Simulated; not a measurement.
# What other settings do to the phonons of SnSe2 monolayer (1T), part 2 of 2

Which inputs matter for the phonons of SnSe2 monolayer (1T), and which break the run?

DFT PBEsol, scalar-relativistic, plane waves, PAW.

So far, highest frequency on the path or at a solved wavevector (cm⁻¹): step 3 (phonons on a q mesh) 258.

### 5. Test: Gaussian smearing 0.01 eV

The change under test: Gaussian smearing 0.01 eV. Smearing changes how the states near the Fermi level or the gap screen a displacement. Against the base run the input also has a 2×2×1 q mesh, no typed dielectric and Born tensors and a 10×10×1 k mesh.

The input, input.yaml:

```yaml
crystal:
  lattice:
    - [3.8022403581, 0.0, 0.0]
    - [-1.9011201791, 3.2928367414, 0.0]
    - [0.0, 0.0, 29.9272]
  atoms:
    - { symbol: Sn, position: [0.0, 0.0, 0.3341441899] }
    - { symbol: Se, position: [0.3333333333, 0.6666666667, 0.3871645962] }
    - { symbol: Se, position: [0.6666666667, 0.3333333333, 0.2811237836] }
  periodic: [true, true, false]
kpoints:
  mp_grid: { grid: [10, 10, 1] }
hamiltonian:
  xc: pbesol
scf:
  occupations: { method: gaussian, width: 0.01 }
output:
  eigenvalues: true
phonons:
  method: dfpt
  qmesh: [2, 2, 1]
  temperatures: { t_max: 1000, t_step: 50 }
  qpath:
    path:
      - [0.0, 0.0, 0.0]
      - [0.5, 0.0, 0.0]
      - [0.33333333, 0.33333333, 0.0]
      - [0.0, 0.0, 0.0]
    npoints: 10
```

Command:

```sh
$ dft run input.yaml --threads 8 --pin off --max-ram 14336MiB --backend cpu --events-out ev --progress --plain --runs-dir out
```

Numbers of over 12 decimals in the logs are rounded to 6 here.

The log of the run:

```text
[...]
Crystal: 3 atoms, lattice volume = 374.693 Å³
Basis set: ecut = 420 eV, 7301 PW (Γ), exchange–correlation on 54×54×432 points (8 copies of the dense FFT grid, shifted against one another)
Bands: 28, of which v1, the nominal top of the filled ones, is band 23 counted from 1 (22 counted from 0)
Symmetry: 12 space group operations
k-points: 14 of 100 (irreducible under 6 space group operations, time reversal used)
[...]
SCF iter   1: F=—  HF=-16799.165250 eV  |F-HF|=—  |Δ(HF+E_count)|=         —  Δρ=1.22e-3  dr2=6.13e-3  ethr=1.77e-3  ⟨swp⟩=15.6  Hψ=2766  notcnv=0
[...]
SCF iter   9: F=-16799.161924 eV  HF=-16799.161924 eV  |F-HF|=5.09e-11  |Δ(HF+E_count)|=  2.84e-10  Δρ=5.13e-8  dr2=9.19e-12  ethr=1.00e-12  ⟨swp⟩=17.5  Hψ=2901  notcnv=0
SCF 1 converged in 9 iterations: F = -16799.161924 eV  dr2 = 9.19e-12
[...]
WARN: eigensolver did not converge in 7 slots of this pass, the one above among them; of largest residual over every band (k=0): 1 band(s) unlocked (lowest unlocked band 27, counted from 0; max residual 1.16e-3 eV among the unlocked bands, 1.16e-3 eV over every band); of lowest unlocked band (k=0): band 27
[...]
SCF converged after 9 iterations
Free energy (F): -16799.161924 eV
[...]
Internal energy: -16799.161924 eV  (E = F + TS)
E sigma→0 (E₀):  -16799.161924 eV
Fermi energy:    -5.611894 eV
[...]
--- Band table (eV; the first three rows and the last of 14) ---
  k-point 0: bands = [... 19 lower, -6.4659, -6.4659, -6.0602, -6.0602, -4.3538, -2.9475, -1.3748, -1.3748, ... 1 higher]
  k-point 1: bands = [... 19 lower, -7.1397, -6.7908, -6.5939, -5.9845, -3.8467, -2.3642, -1.5382 (-1.5382°), -1.1362, ... 1 higher]
  k-point 2: bands = [... 19 lower, -7.5773, -7.3350, -6.9640, -6.0282, -3.8213, -2.0521, -0.7334 (-0.7334°), -0.6421, ... 1 higher]
  k-point 13: bands = [... 19 lower, -9.7005, -9.1418, -7.0659, -6.7425, -4.1479, -0.9537, -0.5943, 0.5759, ... 1 higher]
  ° read free of the cell's end (the report's vacuum.weakly_bound_levels)
[...]
ASR residual: 1.895e-4 → 0.000e0 eV/Å²; symmetrization residual: 1.667e-5 eV/Å²
[...]
ASR residual per site (eV/Å²): 1.89e-4 1.29e-5 2.61e-5
  Γ frequencies (cm⁻¹): 0.00 0.00 0.00 108.88 108.88 146.67 146.67 184.30 258.01
--- Phonons (arbitrary-q DFPT): 2 irreducible q on the 2×2×1 mesh ---
[...]
interpolated dispersion: 31 rows × 9 modes
[...]
```

Elapsed: 68 s, on 8 threads of Arm Neoverse V2, shared host; peak memory 1.8 GiB.

Numbers from this step:

```yaml
gap_on_the_k_mesh: 0.7452 eV
sum_rule_residual_before_enforcement: 1.89e-4 eV/Å²
lowest_frequency_on_the_path: -20.29 cm⁻¹
highest_frequency_on_the_path_or_at_a_solved_wavevector: 258.0 cm⁻¹
highest_optical_mode_at_the_zone_centre_no_lo_to_term: 258.0 cm⁻¹
lowest_optical_zone_centre_mode: 108.9 cm⁻¹
lowest_mode_on_the_q_mesh_acoustic_modes_at_gamma_apart: 55.67 cm⁻¹
```

Frequencies (cm⁻¹) solved at each irreducible wavevector; negative means imaginary. Frequencies by wavevector, by row:

```csv
q in reciprocal lattice units,star,mode 1,mode 2,mode 3,mode 4,mode 5,mode 6,mode 7,mode 8,mode 9
0 0 0,1,0,0,0,108.9,108.9,146.7,146.7,184.3,258
0 -0.5 0,3,55.7,69.3,100.7,127.4,143.4,153.9,172.4,173.3,222
```

Without the LO-TO term. Patterns of degenerate modes are one choice out of their space. Modes at Γ, with each element's share of the kinetic energy:

```csv
mode,frequency (cm⁻¹),symmetry,Sn %,Se %
1,0.0,acoustic,43,57
2,0.0,acoustic,43,57
3,0.0,acoustic,43,57
4,108.9,Eg,0,100
5,108.9,Eg,0,100
6,146.7,Eu,57,43
7,146.7,Eu,57,43
8,184.3,A1g,0,100
9,258.0,A2u,57,43
```

With Gaussian smearing 0.01 eV the modes at Γ move by up to 0.2 cm⁻¹. The gap is many times the width, so the smearing changes the occupations by next to nothing.

### 6. Test: symmetry off

The change under test: symmetry off. The result should not change, only the cost. Against the base run the input also has no typed dielectric and Born tensors and no q mesh.

The input, input.yaml:

```yaml
crystal:
  lattice:
    - [3.8022403581, 0.0, 0.0]
    - [-1.9011201791, 3.2928367414, 0.0]
    - [0.0, 0.0, 29.9272]
  atoms:
    - { symbol: Sn, position: [0.0, 0.0, 0.3341441899] }
    - { symbol: Se, position: [0.3333333333, 0.6666666667, 0.3871645962] }
    - { symbol: Se, position: [0.6666666667, 0.3333333333, 0.2811237836] }
  symmetry: { detect: false }
  periodic: [true, true, false]
kpoints:
  mp_grid: { grid: [9, 9, 1] }
hamiltonian:
  xc: pbesol
scf:
  occupations: { method: fixed }
output:
  eigenvalues: true
phonons:
  method: dfpt
```

The log of the run:

```text
[...]
Crystal: 3 atoms, lattice volume = 374.693 Å³
Basis set: ecut = 420 eV, 7301 PW (Γ), exchange–correlation on 54×54×432 points (8 copies of the dense FFT grid, shifted against one another)
Bands: 28, of which v1, the nominal top of the filled ones, is band 23 counted from 1 (22 counted from 0)
Symmetry: 1 space group operations
k-points: 41 of 81 (time reversal used)
[...]
SCF iter   1: F=—  HF=-16799.166361 eV  |F-HF|=—  |Δ(HF+E_count)|=         —  Δρ=1.26e-3  dr2=6.38e-3  ethr=1.77e-3  ⟨swp⟩=7.5  Hψ=5016  notcnv=0  defer=110
[...]
SCF iter  10: F=-16799.161419 eV  HF=-16799.161419 eV  |F-HF|=1.82e-11  |Δ(HF+E_count)|=   2.05e-9  Δρ=5.89e-8  dr2=1.54e-11  ethr=1.00e-12  ⟨swp⟩=27.8  Hψ=11383  notcnv=0
SCF 1 converged in 10 iterations: F = -16799.161419 eV  dr2 = 1.54e-11
[...]
SCF converged after 10 iterations
Free energy (F): -16799.161419 eV
[...]
Internal energy: -16799.161419 eV  (E = F + TS)
E sigma→0 (E₀):  -16799.161419 eV
Fermi energy:    -5.980603 eV
[...]
--- Band table (eV; the first three rows and the last of 41) ---
  k-point 0: bands = [... 19 lower, -6.4654, -6.4654, -6.0597, -6.0597, -4.3534, -2.9472, -1.3745, -1.3745, ... 1 higher]
  k-point 1: bands = [... 19 lower, -7.1336, -6.8478, -6.6930, -5.9806, -3.7860, -2.3038, -1.5029 (-1.5029°), -1.0859, ... 1 higher]
  k-point 2: bands = [... 19 lower, -7.7584, -7.4534, -6.9296, -6.0549, -3.9507, -1.9806, -0.5946 (-0.5946°), -0.5418, ... 1 higher]
  k-point 40: bands = [... 19 lower, -8.7470, -8.2905, -6.8971, -6.4977, -4.5281, -1.3373, -0.7529, -0.3199, ... 1 higher]
  ° read free of the cell's end (the report's vacuum.weakly_bound_levels)
[...]
k mesh reduced under 1 symmetry operation, with k and −k counted as one. Each operation leaves every solved perturbation unchanged. A smaller set is not used because the run's symmetry group and k mesh have no further operation
  ASR residual: 1.415e-4 → 0.000e0 eV/Å²; symmetrization residual: 4.642e-5 eV/Å²
  ASR residual per site (eV/Å²): 1.42e-4 1.39e-4 4.32e-5
  Γ frequencies (cm⁻¹): 0.00 0.00 0.00 108.72 108.72 146.66 146.67 184.31 258.05
  non-analytic LO–TO correction: not included (Born effective charges unavailable; polar crystals: no LO–TO splitting at Γ)
```

The job ended after 63 s (8 threads; peak memory 2 GiB; 7.7 min of CPU time).

Numbers from this step:

| Property | Result |
| --- | --- |
| gap on the k-mesh | 0.8004 eV |
| sum-rule residual before enforcement | 1.42e-4 eV/Å² |
| highest optical mode at the zone centre (no LO-TO term) | 258.1 cm⁻¹ |
| lowest optical zone-centre mode | 108.7 cm⁻¹ |

Without the LO-TO term. Patterns of degenerate modes are one choice out of their space. Modes at Γ, with each element's share of the kinetic energy:

```csv
mode,frequency (cm⁻¹),symmetry,Sn %,Se %
1,0.0,acoustic,43,57
2,0.0,acoustic,43,57
3,0.0,acoustic,43,57
4,108.7,Eg,0,100
5,108.7,Eg,0,100
6,146.7,Eu,57,43
7,146.7,Eu,57,43
8,184.3,A1g,0,100
9,258.1,A2u,57,43
```

With symmetry off the modes at Γ move by less than 0.1 cm⁻¹.

### 7. Outcome

- highest optical mode at the zone centre (no LO-TO term), base: 258 cm⁻¹
- lowest optical zone-centre mode, base: 109 cm⁻¹
- highest optical mode at the zone centre (no LO-TO term), Gaussian smearing 0.01 eV: 258 cm⁻¹
- lowest optical zone-centre mode, Gaussian smearing 0.01 eV: 109 cm⁻¹
- highest optical mode at the zone centre (no LO-TO term), symmetry off: 258 cm⁻¹
- lowest optical zone-centre mode, symmetry off: 109 cm⁻¹

What this shows: With Raman on, field off the run was refused at the start: Raman tensors without the field response. With Gaussian smearing 0.01 eV the modes at Γ move by up to 0.2 cm⁻¹. The gap is many times the width, so the smearing changes the occupations by next to nothing. With symmetry off the modes at Γ move by less than 0.1 cm⁻¹. In a sheet or slab the interpolated bending branch near Γ is rough, since the rotational sum rule isn't imposed. Dielectric tensors refer to the cell with its vacuum. Spin-orbit coupling is left out, which can matter for the heavy elements here. The starting cell was built on a prototype and not taken from a measurement. These are harmonic frequencies at zero temperature: anharmonic shifts, linewidths and thermal expansion are left out.

[Logs are printed without paths, hosts, clocks, repeated set-up lines and the standing remarks that a program may print on its own settings, such as how far it seeks lower states.]

[Hosts, paths, dates, database ids (printed as entryN), source tags and the programs' standing remarks are cut or masked in the printed files.]
